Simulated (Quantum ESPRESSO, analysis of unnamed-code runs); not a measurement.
# V_N in BN (F-43m): configuration coordinates (+2/+1) (Quantum ESPRESSO)

How strongly does a change of charge (+2/+1) at V_N couple to the lattice of BN (F-43m)? Model: a cell of 64 host atoms with 1 N taken out.

Calculated with Quantum ESPRESSO 7.5; Quantum ESPRESSO plane-wave DFT, PBE, GBRV 1.5 PBE potentials; two charge states of a defect supercell and the line between their minima.

## Step 1: Starting point

The cell holds 63 atoms: 32 B and 31 N. Its edges and angles: a = 7.249 Å, b = 7.249 Å, c = 7.249 Å, α = 90.0°, β = 90.0°, γ = 90.0°. It derives from BN. Nearest the centre at fractional (0.375, 0.375, 0.375): B33 at 1.54 Å, B56 at 1.54 Å, B11 at 1.57 Å, B18 at 1.57 Å, N45 at 2.55 Å, N7 at 2.56 Å, N5 at 2.56 Å, N36 at 2.56 Å. The cell carries charge +2.

The host's cell was relaxed beforehand at this level; the supercell's shortest repeat is 7.2 Å, and it is sampled at the zone centre.

## Step 2: Relaxation at charge +2

Each charge is relaxed from slightly displaced atoms, without symmetry and at a held total moment; a net charge is offset by a uniform background.

pw.in reads:

```
&CONTROL
  calculation = 'relax'
  prefix = 'pwscf'
  outdir = './tmp'
  pseudo_dir = './pseudo'
  tprnfor = .true.
  disk_io = 'low'
  nstep = 90
  forc_conv_thr = 0.00047
  etot_conv_thr = 0.0001
/
&SYSTEM
  ibrav = 0
  nat = 63
  ntyp = 2
  ecutwfc = 45
  ecutrho = 360
  nbnd = 133
  occupations = 'smearing'
  smearing = 'fd'
  degauss = 0.00073499
  nspin = 2
  starting_magnetization(1) = 0.1667
  starting_magnetization(2) = 0.1
  tot_magnetization = 1
  tot_charge = 2
  nosym = .true.
/
&ELECTRONS
  conv_thr = 6d-08
  electron_maxstep = 100
  mixing_beta = 0.3
/
&IONS
  ion_dynamics = 'bfgs'
/
ATOMIC_SPECIES
B     10.8100 b_pbe_v1.4.uspp.F.UPF
N     14.0070 n_pbe_v1.2.uspp.F.UPF
CELL_PARAMETERS angstrom
   7.2487577821    0.0000000000    0.0000000000
   0.0000000000    0.0000000000   -7.2487577821
   0.0000000000    7.2487577821    0.0000000000
ATOMIC_POSITIONS crystal
B      0.0000025456    0.0005672790    0.0006182001
B     -0.0018429196    0.2520520341    0.2490591406
B      0.2501244564    0.0010185328    0.2527733343
B      0.2487160388    0.2492614865    0.0010136400
N      0.1252181358    0.1250605314    0.3730745638
N      0.1264388049    0.3759469535    0.1222183899
N      0.3710657616    0.1288111393    0.1223315337
B     -0.0004864788   -0.0005613328    0.4973772476
B      0.0003243682    0.2552079814    0.7496131800
B      0.2488852720   -0.0002344726    0.7498996360
B      0.2468336593    0.2520248692    0.4990113756
N      0.1233262569    0.1266710477    0.8771953388
N      0.1249327022    0.3762076561    0.6268300857
N      0.3747688529    0.1248680151    0.6252285857
N      0.3724649674    0.3721881594    0.8751575585
B     -0.0032015375    0.4997530183    0.0017783378
B     -0.0013274076    0.7484226407    0.2541395021
B      0.2475182874    0.4988066447    0.2501541979
B      0.2496093494    0.7501376456    0.0014131599
N      0.1263807488    0.6263981615    0.3779767637
N      0.1254203588    0.8747366409    0.1240412683
N      0.3725433145    0.6254059923    0.1238012396
N      0.3768598301    0.8777388026    0.3773698309
B     -0.0016443694    0.5041229543    0.5013386502
B     -0.0009584467    0.7473988337    0.7497986822
B      0.2514265973    0.5007627015    0.7493228907
B      0.2494822656    0.7508857206    0.5031526700
N      0.1243715881    0.6252499127    0.8757296196
N      0.1245917558    0.8750238416    0.6226946385
N      0.3740820885    0.6236485509    0.6274130916
N      0.3749500391    0.8757032989    0.8763830943
B      0.5021771862   -0.0012072048   -0.0000111734
B      0.4973287287    0.2534934347    0.2507173920
B      0.7457882530    0.0018622383    0.2493699399
B      0.7503394777    0.2517211015    0.0046451200
N      0.6237088610    0.1239797977    0.3754250465
N      0.6246349594    0.3735463793    0.1245738642
N      0.8760758553    0.1251638515    0.1228609938
N      0.8750730198    0.3744623097    0.3728179338
B      0.4982246134   -0.0003988530    0.5020115172
B      0.5001848037    0.2502454417    0.7487769732
B      0.7458660235   -0.0007508317    0.7476587558
B      0.7455953135    0.2536132325    0.5017519040
N      0.6265659342    0.1233880181    0.8732503960
N      0.6252709800    0.3724151114    0.6218197966
N      0.8779833536    0.1255668204    0.6248638286
N      0.8746691841    0.3727266724    0.8729820977
B      0.4988765828    0.5016415842   -0.0001059293
B      0.4987044544    0.7473987212    0.2473559777
B      0.7496811435    0.4999724271    0.2519988010
B      0.7485630568    0.7511592974   -0.0006760164
N      0.6250164699    0.6256206340    0.3742234528
N      0.6221472877    0.8715772255    0.1233303775
N      0.8736110036    0.6243019638    0.1228187426
N      0.8779120966    0.8754314984    0.3719911583
B      0.4986920810    0.4984792014    0.4963558870
B      0.4999514870    0.7515567732    0.7501478360
B      0.7509410940    0.5002957125    0.7488840212
B      0.7477066537    0.7472363571    0.4974834941
N      0.6239506381    0.6250699232    0.8756035800
N      0.6240871294    0.8736961574    0.6239488662
N      0.8743753393    0.6249540165    0.6246866146
N      0.8774345723    0.8742082776    0.8764081950
K_POINTS gamma
```

On the command line:

```console
OMP_NUM_THREADS=1 mpirun -n 4 pw.x -in pw.in > pw.out
```

What it wrote:

```text
[shortened: banners, details of potentials and solvers, and blank lines are left out]
     gamma-point specific algorithms are used
     bravais-lattice index     =            0
     lattice parameter (alat)  =      13.6982  a.u.
     unit-cell volume          =    2570.3210 (a.u.)^3
     number of atoms/cell      =           63
     number of atomic types    =            2
     number of electrons       =       249.00 (up: 125.00, down: 124.00)
     number of Kohn-Sham states=          133
     kinetic-energy cutoff     =      45.0000  Ry
     charge density cutoff     =     360.0000  Ry
     scf convergence threshold =      6.0E-08
     mixing beta               =       0.3000
     number of iterations used =            8  plain     mixing
     energy convergence thresh.=      1.0E-04
     force convergence thresh. =      4.7E-04
     Exchange-correlation= SLA  PW   PBE  PBE
                           (   1   4   3   4   0   0   0)
     nstep                     =           90
     crystal axes: (cart. coord. in units of alat)
               a(1) = (   1.000000   0.000000   0.000000 )
               a(2) = (   0.000000   0.000000  -1.000000 )
               a(3) = (   0.000000   1.000000   0.000000 )
     PseudoPot. # 1 for B  read from file:
     b_pbe_v1.4.uspp.F.UPF
     Pseudo is Ultrasoft + core correction, Zval =  3.0
     PseudoPot. # 2 for N  read from file:
     n_pbe_v1.2.uspp.F.UPF
     Pseudo is Ultrasoft + core correction, Zval =  5.0
     atomic species   valence    mass     pseudopotential
     B                 3.00    10.81000     B ( 1.00)
     N                 5.00    14.00700     N ( 1.00)
     Starting magnetic structure
     atomic species   magnetization
     B               0.167
     N               0.100
     No symmetry found
     site n.     atom                  positions (alat units)
         1        B      tau(   1) = (   0.0000025   0.0006182  -0.0005673  )
         2        B      tau(   2) = (  -0.0018429   0.2490591  -0.2520520  )
         3        B      tau(   3) = (   0.2501245   0.2527733  -0.0010185  )
         4        B      tau(   4) = (   0.2487160   0.0010136  -0.2492615  )
[...]
number of k points=     1  Fermi-Dirac smearing, width (Ry)=  0.0007
                       cart. coord. in units 2pi/alat
        k(    1) = (   0.0000000   0.0000000   0.0000000), wk =   1.0000000
     Dense  grid:   148350 G-vectors     FFT dimensions: (  90,  90,  90)
     Smooth grid:    52472 G-vectors     FFT dimensions: (  60,  60,  60)
     Generating pointlists ...
     new r_m :   0.0855 (alat units)  1.1718 (a.u.) for type    1
     new r_m :   0.0855 (alat units)  1.1718 (a.u.) for type    2
     starting charge     250.9907, renormalised to     249.0000
     Self-consistent Calculation
     iteration #  1     ecut=    45.00 Ry     beta= 0.30
     total energy              =    -834.64734739 Ry
     estimated scf accuracy    <       9.08673304 Ry
     total magnetization       =     1.00 Bohr mag/cell
     absolute magnetization    =     1.32 Bohr mag/cell
     iteration #  2     ecut=    45.00 Ry     beta= 0.30
     total energy              =    -835.42548900 Ry
     estimated scf accuracy    <       1.37737904 Ry
     total magnetization       =     1.00 Bohr mag/cell
[...]
[... 138 further cycles ...]
[...]
iteration #  5     ecut=    45.00 Ry     beta= 0.30
     total energy              =    -835.82883323 Ry
     estimated scf accuracy    <          3.7E-09 Ry
     total magnetization       =     1.00 Bohr mag/cell
     absolute magnetization    =     1.08 Bohr mag/cell
     iteration #  6     ecut=    45.00 Ry     beta= 0.30
     Magnetic moment per site  (integrated on atomic sphere of radius R)
     atom   1 (R=0.086)  charge=  0.9177  magn=  0.0003
     atom   2 (R=0.086)  charge=  0.9150  magn=  0.0012
     atom   3 (R=0.086)  charge=  0.9149  magn=  0.0012
     atom   4 (R=0.086)  charge=  0.9150  magn=  0.0012
[...]
End of self-consistent calculation
 ------ SPIN UP ------------
          k = 0.0000 0.0000 0.0000 (  6567 PWs)   bands (ev):
    -9.2628  -7.4480  -7.4478  -7.4467  -7.3762  -7.3759  -7.0118  -5.8430
    -5.8428  -5.8420  -5.7482  -5.7477  -5.7475  -5.7007  -5.7002  -5.7000
    -5.6944  -5.6939  -5.2111  -5.1628  -5.1621  -5.1619  -4.4661  -3.9161
    -3.9160  -3.5608  -3.5606  -3.5604  -3.5513  -3.4966  -3.4963  -0.0807
[...]
------ SPIN DOWN ----------
          k = 0.0000 0.0000 0.0000 (  6567 PWs)   bands (ev):
    -9.2463  -7.4276  -7.4274  -7.4263  -7.3674  -7.3672  -6.9959  -5.8220
    -5.8218  -5.8210  -5.7368  -5.7364  -5.7361  -5.6900  -5.6899  -5.6895
    -5.6894  -5.6892  -5.2028  -5.1572  -5.1565  -5.1564  -4.4461  -3.9050
    -3.9049  -3.5540  -3.5538  -3.5536  -3.5457  -3.4937  -3.4935  -0.0446
[...]
the spin up/dw Fermi energies are    14.4818   11.0755 ev
!    total energy              =    -835.82883323 Ry
     estimated scf accuracy    <          4.9E-10 Ry
     smearing contrib. (-TS)   =       0.00000000 Ry
     internal energy E=F+TS    =    -835.82883323 Ry
     The total energy is F=E-TS. E is the sum of the following terms:
     one-electron contribution =     106.88666222 Ry
     hartree contribution      =     126.30555889 Ry
     xc contribution           =    -265.91876592 Ry
     ewald contribution        =    -803.10228843 Ry
     total magnetization       =     1.00 Bohr mag/cell
     absolute magnetization    =     1.08 Bohr mag/cell
     convergence has been achieved in   6 iterations
     Forces acting on atoms (cartesian axes, Ry/au):
     atom    1 type  1   force =    -0.00004706    0.00009535    0.00006830
     atom    2 type  1   force =     0.00006038    0.00009297    0.00007059
     atom    3 type  1   force =    -0.00011156    0.00016835   -0.00008619
     atom    4 type  1   force =     0.00007047   -0.00012315   -0.00006462
[...]
Total force =     0.002235     Total SCF correction =     0.000034
     Energy error            =      1.4E-05 Ry
     Gradient error          =      4.7E-04 Ry/Bohr
     number of scf cycles    =  17
     number of bfgs steps    =  16
     energy             old  =    -835.8288197049 Ry
     energy             new  =    -835.8288332323 Ry
     CASE: energy            _new < energy            _old
     new trust radius        =       0.0023036284 bohr
     new conv_thr            =       0.0000000006 Ry
ATOMIC_POSITIONS (crystal)
B               -0.0007222419        0.0001369888       -0.0002024742
B               -0.0013612373        0.2510685987        0.2507158562
B                0.2502257351       -0.0005002069        0.2507184388
B                0.2502165903        0.2510712039       -0.0008304162
[...]
Generating pointlists ...
     Self-consistent Calculation
     iteration #  1     ecut=    45.00 Ry     beta= 0.30
     total energy              =    -835.82883885 Ry
     estimated scf accuracy    <       0.00000171 Ry
     total magnetization       =     1.00 Bohr mag/cell
     absolute magnetization    =     1.08 Bohr mag/cell
     iteration #  2     ecut=    45.00 Ry     beta= 0.30
     total energy              =    -835.82883875 Ry
     estimated scf accuracy    <       0.00000058 Ry
     total magnetization       =     1.00 Bohr mag/cell
[...]
iteration #  5     ecut=    45.00 Ry     beta= 0.30
     total energy              =    -835.82883884 Ry
     estimated scf accuracy    <          2.0E-09 Ry
     total magnetization       =     1.00 Bohr mag/cell
     absolute magnetization    =     1.08 Bohr mag/cell
     iteration #  6     ecut=    45.00 Ry     beta= 0.30
     Magnetic moment per site  (integrated on atomic sphere of radius R)
     atom   1 (R=0.086)  charge=  0.9178  magn=  0.0003
     atom   2 (R=0.086)  charge=  0.9150  magn=  0.0012
     atom   3 (R=0.086)  charge=  0.9150  magn=  0.0012
     atom   4 (R=0.086)  charge=  0.9150  magn=  0.0012
[...]
End of self-consistent calculation
 ------ SPIN UP ------------
          k = 0.0000 0.0000 0.0000 (  6567 PWs)   bands (ev):
    -9.2628  -7.4479  -7.4478  -7.4468  -7.3759  -7.3758  -7.0122  -5.8429
    -5.8428  -5.8420  -5.7482  -5.7474  -5.7473  -5.7007  -5.7005  -5.7003
    -5.6940  -5.6938  -5.2115  -5.1628  -5.1623  -5.1622  -4.4659  -3.9160
    -3.9159  -3.5609  -3.5607  -3.5605  -3.5517  -3.4966  -3.4965  -0.0808
[...]
------ SPIN DOWN ----------
          k = 0.0000 0.0000 0.0000 (  6567 PWs)   bands (ev):
    -9.2463  -7.4275  -7.4275  -7.4264  -7.3671  -7.3671  -6.9964  -5.8219
    -5.8218  -5.8209  -5.7368  -5.7361  -5.7359  -5.6901  -5.6899  -5.6897
    -5.6894  -5.6892  -5.2032  -5.1572  -5.1568  -5.1566  -4.4459  -3.9049
    -3.9048  -3.5541  -3.5538  -3.5536  -3.5462  -3.4937  -3.4936  -0.0447
[...]
the spin up/dw Fermi energies are    14.4818   11.0754 ev
!    total energy              =    -835.82883884 Ry
     estimated scf accuracy    <          1.5E-10 Ry
     smearing contrib. (-TS)   =       0.00000000 Ry
     internal energy E=F+TS    =    -835.82883884 Ry
     The total energy is F=E-TS. E is the sum of the following terms:
     one-electron contribution =     106.88410683 Ry
     hartree contribution      =     126.30662460 Ry
     xc contribution           =    -265.91884241 Ry
     ewald contribution        =    -803.10072786 Ry
     total magnetization       =     1.00 Bohr mag/cell
     absolute magnetization    =     1.08 Bohr mag/cell
     convergence has been achieved in   6 iterations
     Forces acting on atoms (cartesian axes, Ry/au):
     atom    1 type  1   force =    -0.00001155    0.00000869    0.00003898
     atom    2 type  1   force =    -0.00000891    0.00007021    0.00002264
     atom    3 type  1   force =    -0.00007482    0.00007816    0.00002716
     atom    4 type  1   force =    -0.00002527    0.00000921    0.00003296
[...]
Total force =     0.001387     Total SCF correction =     0.000023
     Energy error            =      5.6E-06 Ry
     Gradient error          =      3.5E-04 Ry/Bohr
     bfgs converged in  18 scf cycles and  17 bfgs steps
     (criteria: energy <  1.0E-04 Ry, force <  4.7E-04 Ry/Bohr)
     End of BFGS Geometry Optimization
     Final energy             =    -835.8288388417 Ry
Begin final coordinates
ATOMIC_POSITIONS (crystal)
B               -0.0007222419        0.0001369888       -0.0002024742
B               -0.0013612373        0.2510685987        0.2507158562
B                0.2502257351       -0.0005002069        0.2507184388
B                0.2502165903        0.2510712039       -0.0008304162
[...]
End final coordinates
   JOB DONE.
```

The job ended after 3.5 min (4 MPI ranks of Arm Neoverse V2, shared host; peak memory 0.65 GiB).

Relaxation path:

```tsv
step	energy less that of the first step (eV)
0	0.0000
1	-1.0391
2	-1.1942
3	-1.2639
4	-1.2928
5	-1.3440
6	-1.4895
7	-1.6224
8	-1.8352
9	-1.9428
10	-2.0234
11	-2.0583
12	-2.0704
13	-2.0744
14	-2.0757
15	-2.0762
16	-2.0764
17	-2.0765
```

The atoms that moved most (Å):

```tsv
atom	dx	dy	dz	length
B33	0.158	-0.150	0.168	0.275
B56	0.148	0.170	-0.156	0.274
B11	-0.126	0.150	0.157	0.251
B18	-0.131	-0.146	-0.154	0.249
B9	-0.022	0.017	0.052	0.059
B35	0.008	-0.050	0.027	0.057
B59	0.027	0.033	-0.036	0.056
B17	-0.011	-0.047	-0.028	0.055
```

Levels next to the filling edge at the end (bands from 1, the run's own zero):

```tsv
spin	band	energy (eV)	filled by count
up	121	8.984	yes
up	122	10.496	yes
up	123	10.496	yes
up	124	10.496	yes
up	125	11.203	yes
up	126	15.356	no
up	127	15.356	no
up	128	15.359	no
up	129	15.520	no
up	130	15.520	no
down	120	8.997	yes
down	121	8.997	yes
down	122	10.519	yes
down	123	10.519	yes
down	124	10.519	yes
down	125	12.041	no
down	126	15.542	no
down	127	15.542	no
down	128	15.744	no
down	129	15.952	no
```

From the first step to the last the energy fell by 2.076 eV, and the largest move was 0.28 Å (B33 and 1 other atom alike).

(Continued in part 2 of 2.)

[Logs are printed without paths, hosts, clocks, repeated set-up lines and the standing remarks that a program may print on its own settings, such as how far it seeks lower states.]

[Hosts, paths, dates, database ids (printed as entryN), source tags and the programs' standing remarks are cut or masked in the printed files.]
